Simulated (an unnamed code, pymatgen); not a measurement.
**Thermal motion in the pattern of CoAg2PbS4**

Space group I-42m (no. 121), a = 5.8205 Å, c = 11.1310 Å.

```
site  atom       x       y       z
  2b    Pb     1/2     1/2       0
  4d    Ag     1/2       0     1/4
  2a    Co       0       0       0
  8i     S  0.2915  0.7085  0.3789
```

A made-up structure: cell and coordinates come from a PBE relaxation of a made-up starting structure.

These are simulated lines (pymatgen; kinematic powder X-ray diffraction, neutral independent atoms without anomalous dispersion, Lorentz-polarisation factor of an unpolarised beam without monochromator).

Radiation: X-rays of λ = 0.7749 Å; lines of intensity 2 or more, those present in all columns. Columns: (0) no thermal factor; (1) isotropic B of 1.18 Å² (Pb), 1.54 Å² (Ag), 1.69 Å² (Co) and 1.65 Å² (S); (2) isotropic B of 2.36 Å² (Pb), 3.08 Å² (Ag), 3.38 Å² (Co) and 3.3 Å² (S); (3) larger B, to be found. The cell is held.

```csv
2θ (°),hkl,s² (Å⁻²),I (0),I (1),I (2),I (3)
8.62,101,0.0094,12.9,13.6,14.3,15.8
13.45,112,0.0228,100.0,100.0,100.0,100.0
14.23,103,0.0255,9.0,9.1,9.2,9.4
15.30,200,0.0295,19.7,19.5,19.2,18.7
16.01,004,0.0323,8.1,7.9,7.8,7.4
17.59,211,0.0389,11.3,11.1,10.9,10.4
20.95,213,0.0551,4.5,4.3,4.1,3.8
21.48,105,0.0578,3.4,3.2,3.0,2.7
21.70,220,0.0590,19.2,17.3,15.6,12.6
22.21,204,0.0618,37.7,33.6,30.0,23.9
23.39,301,0.0684,4.0,3.6,3.3,2.7
```

**Question.** What mean B follows from the first and last columns?

ln(I/I₀) falls as −2B s², with s = sin θ/λ. The slope over the lines that keep I > 1.5 is -10.10 Å², so B ≈ 5.05 Å². The last column used isotropic B of 4.72 Å² (Pb), 6.16 Å² (Ag), 6.76 Å² (Co) and 6.6 Å² (S); the stronger scatterers weigh most. In terms of ⟨u²⟩ = B/8π², that is 0.0640 Å².

Wall times in the study that this comes from, which may hold more runs than are used here (CoAg2PbS4), all on 4 threads of Intel Xeon Platinum 8581C at 2.30GHz (Emerald Rapids), shared host:

| program | run | level | atoms | k-mesh | cutoff | runs | wall time |
| --- | --- | --- | --- | --- | --- | --- | --- |
| pymatgen | X-ray powder pattern | – | – | – | – | 4 | 1.1 to 1.4 s each |
| unnamed code | cell relaxation | PBE, spin-polarised | 8 | 7×7×7 | 420 eV | 1 | 1.9 min |

[Logs are printed without paths, hosts, clocks, repeated set-up lines and the standing remarks that a program may print on its own settings, such as how far it seeks lower states.]

[A formula made up here can match a known compound.]
